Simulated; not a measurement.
# Rh(111) / 5.0 Å vacuum / Rh(111): how fine must the k-mesh be?

A convergence test of the meshes for Rh(111) / 5.0 Å vacuum / Rh(111).

Method: plane-wave DFT, PBE, PAW files; density and current solved under bias between two reservoirs (Landauer), atoms on ideal sites; PAW set soft_1.

### Step 1. The starting structure

The cell holds 24 atoms: 24 Rh. Its edges and angles: a = 2.689 Å, b = 2.689 Å, c = 67.306 Å, α = 90.0°, β = 90.0°, γ = 120.0°. It derives from Rh. Regions: left lead, 12 atoms (12 Rh); right lead, 12 atoms (12 Rh). Vacuum lies along c.

### Step 2. Transmission mesh of span 12 Å

This rung takes 5×5 points for the density and 6×6 for the transmission; the ladder names a rung by the width, 12 Å, that the transmission's count times the spacing of lattice rows has to reach. The coarsest rung comes first, to see how wrong a quick look can be.

input.yaml

```yaml
crystal:
  lattice:
    - [2.6891977995, 0.0, 0.0]
    - [-1.3445988998, 2.3289136102, 0.0]
    - [0.0, 0.0, 67.3058577926]
  atoms:
    - { symbol: Rh, position: [0.0, 0.0, 0.1040028347] }
    - { symbol: Rh, position: [0.3333333333, 0.6666666667, 0.1366258616] }
    - { symbol: Rh, position: [0.6666666667, 0.3333333333, 0.1692488884] }
    - { symbol: Rh, position: [0.0, 0.0, 0.2018719153] }
    - { symbol: Rh, position: [0.3333333333, 0.6666666667, 0.2344949422] }
    - { symbol: Rh, position: [0.6666666667, 0.3333333333, 0.2671179691] }
    - { symbol: Rh, position: [0.0, 0.0, 0.299740996] }
    - { symbol: Rh, position: [0.3333333333, 0.6666666667, 0.3323640229] }
    - { symbol: Rh, position: [0.6666666667, 0.3333333333, 0.3649870498] }
    - { symbol: Rh, position: [0.0, 0.0, 0.3976100767] }
    - { symbol: Rh, position: [0.3333333333, 0.6666666667, 0.4302331036] }
    - { symbol: Rh, position: [0.6666666667, 0.3333333333, 0.4628561305] }
    - { symbol: Rh, position: [0.3333333333, 0.6666666667, 0.5371438695] }
    - { symbol: Rh, position: [0.6666666667, 0.3333333333, 0.5697668964] }
    - { symbol: Rh, position: [0.0, 0.0, 0.6023899233] }
    - { symbol: Rh, position: [0.3333333333, 0.6666666667, 0.6350129502] }
    - { symbol: Rh, position: [0.6666666667, 0.3333333333, 0.6676359771] }
    - { symbol: Rh, position: [0.0, 0.0, 0.700259004] }
    - { symbol: Rh, position: [0.3333333333, 0.6666666667, 0.7328820309] }
    - { symbol: Rh, position: [0.6666666667, 0.3333333333, 0.7655050578] }
    - { symbol: Rh, position: [0.0, 0.0, 0.7981280847] }
    - { symbol: Rh, position: [0.3333333333, 0.6666666667, 0.8307511116] }
    - { symbol: Rh, position: [0.6666666667, 0.3333333333, 0.8633741384] }
    - { symbol: Rh, position: [0.0, 0.0, 0.8959971653] }
kpoints:
  mp_grid: { grid: [5, 5, 1] }
hamiltonian:
  xc: pbe
  pseudopotentials: { kind: paw, paw: { folder: soft_1 } }
scf:
  occupations: { method: fermi_dirac, width: 0.1 }
  max_iter: 80
output:
  current_voltage:
    leads: [[5, 6], [17, 18]]
    bias: [0.5]
    kmesh: [6, 6]
    de: 0.036
    electrode_ends: [11, 12]
  write_potential: true
  write_density: true
  volumetric_format: npy
```

Launch:

```bash
$ dft run input.yaml --threads 4 --pin off --max-ram 15360MiB --backend cpu --events-out ev --progress --plain --runs-dir out
```

Numbers of over 12 decimals in the logs are rounded to 6 here.

Output:

```text
Engine: dft, aarch64-unknown-linux-gnu
Pseudopotentials: kind: paw
Pseudopotential: Rh, paw, valence charge 17, recommended cutoff 420 eV (normal), soft_1/Rh.paw
Functional definition: PBE
  parameter kappa = 0.804
  parameter beta = 0.066725
  exchange = pbe_x(kappa = kappa, mu = beta*pi^2/3)
  correlation = pbe_c(beta = beta)
Crystal: 24 atoms, lattice volume = 421.530 Å³
Basis set: ecut = 420 eV, 8367 PW (Γ)
Bands: 245, of which v1, the nominal top of the filled ones, is band 204 counted from 1 (203 counted from 0)
Symmetry: 12 space group operations
Space group: P-3m1 (ITA 164), of the structure as read, at distance tolerance 7.5e-5 Å
k-points: 5 of 25
Non-local potential: Rh, projectors of the file, l = 0: 3, l = 1: 2, l = 2: 2, l = 3: 1
PAW form: soft (Blöchl's): semilocal exchange-correlation on the pseudo side does not see the compensation charge
PAW one-centre angular grid: Rh, 590 points (default); XC on 64 Gauss nodes
Initial density: superposition of atomic densities (neutral atoms: chi_scale 0, normalization atom)
Initial wavefunctions: pseudopotential atomic-orbital guess
Functional: x = pbe(κ = 0.804, μ = 0.219515), c = pbe(β = 0.066725)
SCF iter   1: F=—  HF=-153677.327470 eV  |F-HF|=—  |Δ(HF+E_count)|=         —  Δρ=9.55e-2  dr2=3.77e1  ethr=3.10e-3  ⟨swp⟩=6.2  Hψ=4147  notcnv=0  defer=25
preconditioner: auto → LDOS  [metal: Δε(μ)=0.030 eV  Ē_g=6.058 eV  σ=0.100 eV  W_gap=0.07  n_scr=100 (ndim 8)  ℏωp=26.6 eV  f_vac=0.194  D(μ)=39.86/eV (n_scr^D=490)  β→1.0]
SCF iter   2: F=—  HF=-153683.295700 eV  |F-HF|=—  |Δ(HF+E_count)|=    5.97e0  Δρ=1.18e-1  dr2=5.89e1  ethr=3.10e-3  ⟨swp⟩=3.0  Hψ=3247  notcnv=0  defer=46
SCF iter   3: F=—  HF=-153666.916773 eV  |F-HF|=—  |Δ(HF+E_count)|=    1.64e1  Δρ=1.89e-2  dr2=1.47e0  ethr=3.10e-3  ⟨swp⟩=2.2  Hψ=2475  notcnv=0  defer=48
SCF iter   4: F=—  HF=-153666.571004 eV  |F-HF|=—  |Δ(HF+E_count)|=   3.46e-1  Δρ=2.89e-3  dr2=9.85e-2  ethr=3.60e-4  ⟨swp⟩=3.2  Hψ=2702  notcnv=0  defer=46
SCF iter   5: F=—  HF=-153666.555119 eV  |F-HF|=—  |Δ(HF+E_count)|=   1.59e-2  Δρ=1.02e-3  dr2=3.94e-2  ethr=2.41e-5  ⟨swp⟩=2.6  Hψ=1931  notcnv=0  defer=46
SCF iter   6: F=—  HF=-153666.553886 eV  |F-HF|=—  |Δ(HF+E_count)|=   1.23e-3  Δρ=6.56e-4  dr2=1.67e-2  ethr=9.65e-6  ⟨swp⟩=1.6  Hψ=1455  notcnv=0  defer=46
SCF iter   7: F=—  HF=-153666.554530 eV  |F-HF|=—  |Δ(HF+E_count)|=   6.44e-4  Δρ=3.50e-4  dr2=2.09e-3  ethr=4.09e-6  ⟨swp⟩=1.8  Hψ=1490  notcnv=0  defer=46
SCF iter   8: F=—  HF=-153666.554334 eV  |F-HF|=—  |Δ(HF+E_count)|=   1.96e-4  Δρ=1.72e-4  dr2=1.47e-3  ethr=5.12e-7  ⟨swp⟩=2.0  Hψ=1720  notcnv=0  defer=46
SCF iter   9: F=—  HF=-153666.554339 eV  |F-HF|=—  |Δ(HF+E_count)|=   5.77e-6  Δρ=6.54e-5  dr2=2.64e-4  ethr=3.62e-7  ⟨swp⟩=1.4  Hψ=1183  notcnv=0  defer=46
SCF iter  10: F=—  HF=-153666.554339 eV  |F-HF|=—  |Δ(HF+E_count)|=   4.73e-7  Δρ=2.28e-5  dr2=7.47e-6  ethr=6.48e-8  ⟨swp⟩=2.0  Hψ=1701  notcnv=0  defer=46
SCF iter  11: F=—  HF=-153666.554801 eV  |F-HF|=—  |Δ(HF+E_count)|=   4.62e-4  Δρ=5.32e-6  dr2=7.25e-7  ethr=1.83e-9  ⟨swp⟩=2.6  Hψ=1963  notcnv=0  defer=46
SCF iter  12: F=—  HF=-153666.554801 eV  |F-HF|=—  |Δ(HF+E_count)|=   2.28e-8  Δρ=2.33e-6  dr2=1.10e-7  ethr=1.78e-10  ⟨swp⟩=2.2  Hψ=1755  notcnv=0  defer=46
SCF iter  13: F=-153666.554801 eV  HF=-153666.554801 eV  |F-HF|=3.89e-8  |Δ(HF+E_count)|=   3.45e-8  Δρ=1.01e-6  dr2=4.08e-8  ethr=2.45e-11  ⟨swp⟩=10.4  Hψ=3173  notcnv=0
SCF 1 converged in 13 iterations: F = -153666.554801 eV  dr2 = 4.08e-8
  greatest PAW one-centre occupation: 1.000 electrons in one spin orbital (limit 2), on the Rh atom at site 19 (counted from 0), in its partial waves of l = 0
bias +0 V, iteration  1: dr2 5.00e-2 eV, mean Fermi level 16.5509 eV
bias +0 V, iteration  2: dr2 5.47e-3 eV, mean Fermi level 16.5543 eV
bias +0 V, iteration  3: dr2 4.01e-4 eV, mean Fermi level 16.5537 eV
bias +0 V, iteration  4: dr2 1.45e-5 eV, mean Fermi level 16.5544 eV
bias +0 V, iteration  5: dr2 8.21e-6 eV, mean Fermi level 16.5548 eV
bias +0 V, iteration  6: dr2 6.14e-7 eV, mean Fermi level 16.5550 eV
bias +0 V, iteration  7: dr2 8.66e-8 eV, mean Fermi level 16.5551 eV
bias +0.5 V, iteration  1: dr2 2.99e3 eV, mean Fermi level 16.5063 eV
bias +0.5 V, iteration  2: dr2 7.20e2 eV, mean Fermi level 16.5675 eV
bias +0.5 V, iteration  3: dr2 3.18e1 eV, mean Fermi level 16.5385 eV
bias +0.5 V, iteration  4: dr2 1.05e0 eV, mean Fermi level 16.5527 eV
bias +0.5 V, iteration  5: dr2 8.45e-3 eV, mean Fermi level 16.5547 eV
bias +0.5 V, iteration  6: dr2 2.44e-2 eV, mean Fermi level 16.5548 eV
bias +0.5 V, iteration  7: dr2 3.18e-3 eV, mean Fermi level 16.5545 eV
bias +0.5 V, iteration  8: dr2 1.30e-5 eV, mean Fermi level 16.5542 eV
bias +0.5 V, iteration  9: dr2 1.29e-5 eV, mean Fermi level 16.5542 eV
bias +0.5 V, iteration 10: dr2 6.12e-5 eV, mean Fermi level 16.5542 eV
bias +0.5 V, iteration 11: dr2 1.38e-6 eV, mean Fermi level 16.5542 eV
bias +0.5 V, iteration 12: dr2 2.81e-7 eV, mean Fermi level 16.5542 eV
bias +0.5 V, iteration 13: dr2 7.73e-8 eV, mean Fermi level 16.5542 eV
transmission: 32 of 294 steps passed
transmission: 59 of 294 steps passed
[...]
transmission: 294 of 294 steps passed
WARN: The output density's exchange-correlation potential varies sharply where the density is thin. Do not read a vacuum level from v_tot or v_xc, or from such a field of the output density. On a cell that repeats whose density bears no net charge and no dipole along the vacuum's axis use v_es (v_loc + v_h of the components); under efield.dipole_correction with no amplitude use v_es + v_field, which holds any externa [...]
SCF converged after 13 iterations
Free energy (F): -153666.554801 eV
Harris-Foulkes:  -153666.554801 eV  (|F-HF|=3.89e-8)
Internal energy: -153665.045474 eV  (E = F + TS)
E sigma→0 (E₀):  -153665.800138 eV
Entropy (-TS):   -1.509327 eV (-62.889 meV/atom)
Fermi energy:    16.549350 eV
--- Per-component energies (eV) ---
  E_band       = -4439.347227
  E_kinetic    = 12895.458483
  E_local      = -720383.594288  (includes V_loc(G=0)·N_el)
  E_nonlocal   = 7164.350143
  E_hartree    = 354448.017526
  E_xc         = -4839.981101
  E_vxc        = -6073.194012  (∫ρ·V_xc dr)
  E_paw        = -86482.462370  (= ΣΔE_a)
  E_vpaw       = -6938.274121  (= ΣTr[D̂ρ^β])
  E_aug_tail   = 0.001956  (compensation charges beyond the density's cutoff)
  E_ewald      = 283533.164178
  E_smearing   = -1.509327  (= −TS)
  E_closure    = 0.000000  (closes the sum)
  Σ components = -153666.554801   (vs F -153666.554801, Δ=0.00e0)
--- Band table (eV; the first three rows and the last of 5) ---
  k-point 0: bands = [... 200 lower, 15.4233, 15.4233, 15.5058, 15.5058, 15.5059, 15.5059, 15.6807, 15.6807, ... 37 higher]
  k-point 1: bands = [... 200 lower, 15.1041, 15.1503, 15.3016, 15.3017, 15.3832, 15.4326, 15.5061, 15.5062, ... 37 higher]
  k-point 2: bands = [... 200 lower, 16.7750, 16.7761, 16.7762, 16.7797, 16.8407, 16.8407, 16.8685, 16.8686, ... 37 higher]
  k-point 4: bands = [... 200 lower, 16.6214, 16.6215, 16.7078, 16.7107, 16.8158, 16.8161, 16.8298, 16.8306, ... 37 higher]
--- Current–voltage curve ---
  leads      : [5, 6] from 7.00 to 31.15 and [17, 18] from 36.15 to 60.31 Å, reservoirs outside 22.37 and 44.94
  electrodes : end at 31.15 and 36.15 Å
  density    : 471 bands, filled at a thermal energy of 1.000e-1 eV; current at 300 K
  bias (V)   current (A)   every other point   every other energy   edges, levels   drop (V)   electrons moved   misfit (meV)   iterations
        +0      0.0000e0            0.0000e0             0.0000e0        0.0000e0     +0.000            0.00e0           20.9   7
      +0.5     2.3954e-6           3.0949e-6            2.3961e-6      4.1057e-10     +0.488           7.24e-3           21.2   13
  At 0 V the conductance is 4.9797e-6 S, 7.9511e13 S/m².
```

Wall time 3.6 min (4 threads of Arm Neoverse V1, shared host); peak memory 4.7 GiB.

The run finished; it serves as a test, and its numbers are not taken as the result.

### Step 3. Transmission mesh of span 25 Å

This rung takes 8×8 points for the density and 12×12 for the transmission; the ladder names a rung by the width, 25 Å, that the transmission's count times the spacing of lattice rows has to reach.

Edit input.yaml of step 2 so:

```diff
@@ -31,3 +31,3 @@
 kpoints:
-  mp_grid: { grid: [5, 5, 1] }
+  mp_grid: { grid: [8, 8, 1] }
 hamiltonian:
@@ -42,3 +42,3 @@
     bias: [0.5]
-    kmesh: [6, 6]
+    kmesh: [12, 12]
     de: 0.036
```

Output:

```text
[...]
Crystal: 24 atoms, lattice volume = 421.530 Å³
Basis set: ecut = 420 eV, 8367 PW (Γ)
Bands: 245, of which v1, the nominal top of the filled ones, is band 204 counted from 1 (203 counted from 0)
Symmetry: 12 space group operations
[...]
k-points: 10 of 64
[...]
SCF iter   1: F=—  HF=-153678.368308 eV  |F-HF|=—  |Δ(HF+E_count)|=         —  Δρ=9.49e-2  dr2=4.39e1  ethr=3.10e-3  ⟨swp⟩=5.9  Hψ=8302  notcnv=0  defer=41
[...]
SCF iter  12: F=-153667.546001 eV  HF=-153667.546001 eV  |F-HF|=3.76e-8  |Δ(HF+E_count)|=   4.77e-9  Δρ=1.09e-6  dr2=4.14e-8  ethr=2.45e-11  ⟨swp⟩=2.8  Hψ=4639  notcnv=0
SCF 1 converged in 12 iterations: F = -153667.546001 eV  dr2 = 4.14e-8
[...]
bias +0 V, iteration  1: dr2 4.53e-2 eV, mean Fermi level 16.4468 eV
bias +0 V, iteration  2: dr2 2.68e-3 eV, mean Fermi level 16.4471 eV
bias +0 V, iteration  3: dr2 5.91e-4 eV, mean Fermi level 16.4455 eV
bias +0 V, iteration  4: dr2 2.33e-5 eV, mean Fermi level 16.4474 eV
bias +0 V, iteration  5: dr2 6.19e-6 eV, mean Fermi level 16.4484 eV
bias +0 V, iteration  6: dr2 4.85e-7 eV, mean Fermi level 16.4486 eV
bias +0 V, iteration  7: dr2 5.50e-8 eV, mean Fermi level 16.4487 eV
bias +0.5 V, iteration  1: dr2 2.38e3 eV, mean Fermi level 16.4385 eV
bias +0.5 V, iteration  2: dr2 4.90e2 eV, mean Fermi level 16.4559 eV
bias +0.5 V, iteration  3: dr2 2.54e-1 eV, mean Fermi level 16.4434 eV
bias +0.5 V, iteration  4: dr2 6.88e-2 eV, mean Fermi level 16.4478 eV
bias +0.5 V, iteration  5: dr2 6.86e-3 eV, mean Fermi level 16.4487 eV
bias +0.5 V, iteration  6: dr2 6.34e-5 eV, mean Fermi level 16.4488 eV
bias +0.5 V, iteration  7: dr2 2.98e-5 eV, mean Fermi level 16.4488 eV
bias +0.5 V, iteration  8: dr2 1.60e-5 eV, mean Fermi level 16.4488 eV
bias +0.5 V, iteration  9: dr2 3.87e-6 eV, mean Fermi level 16.4488 eV
bias +0.5 V, iteration 10: dr2 2.50e-6 eV, mean Fermi level 16.4488 eV
bias +0.5 V, iteration 11: dr2 1.38e-7 eV, mean Fermi level 16.4488 eV
bias +0.5 V, iteration 12: dr2 1.21e-8 eV, mean Fermi level 16.4488 eV
transmission: 80 of 798 steps passed
transmission: 161 of 798 steps passed
[...]
transmission: 798 of 798 steps passed
[...]
SCF converged after 12 iterations
Free energy (F): -153667.546001 eV
[...]
Internal energy: -153666.265073 eV  (E = F + TS)
E sigma→0 (E₀):  -153666.905537 eV
Entropy (-TS):   -1.280928 eV (-53.372 meV/atom)
Fermi energy:    16.445754 eV
[...]
--- Band table (eV; the first three rows and the last of 10) ---
  k-point 0: bands = [... 200 lower, 15.4263, 15.4263, 15.4997, 15.4997, 15.4998, 15.4998, 15.6710, 15.6710, ... 37 higher]
  k-point 1: bands = [... 200 lower, 15.2840, 15.2841, 15.2908, 15.3637, 15.4111, 15.4807, 15.4808, 15.4899, ... 37 higher]
  k-point 2: bands = [... 200 lower, 15.4748, 15.4748, 15.5043, 15.5414, 15.6102, 15.6104, 15.7372, 15.7374, ... 37 higher]
  k-point 9: bands = [... 200 lower, 16.5981, 16.5983, 16.6470, 16.6490, 16.7713, 16.7718, 16.7855, 16.7865, ... 37 higher]
--- Current–voltage curve ---
[...]
electrodes : end at 31.15 and 36.15 Å
  density    : 256 bands, filled at a thermal energy of 1.000e-1 eV; current at 300 K
[...]
+0.5     2.8139e-6           2.3920e-6            2.8037e-6       3.4645e-9     +0.489           7.42e-3           26.5   12
  At 0 V the conductance is 5.2613e-6 S, 8.4007e13 S/m².
```

The job ended after 4.3 min (4 threads; peak memory 3.3 GiB; 16 min of CPU time).

The run finished; it serves as a test, and its numbers are not taken as the result.

(Part 1 of 2 ends here.)

[Logs are printed without paths, hosts, clocks, repeated set-up lines and the standing remarks that a program may print on its own settings, such as how far it seeks lower states.]

[Hosts, paths, dates, database ids (printed as entryN), source tags and the programs' standing remarks are cut or masked in the printed files.]
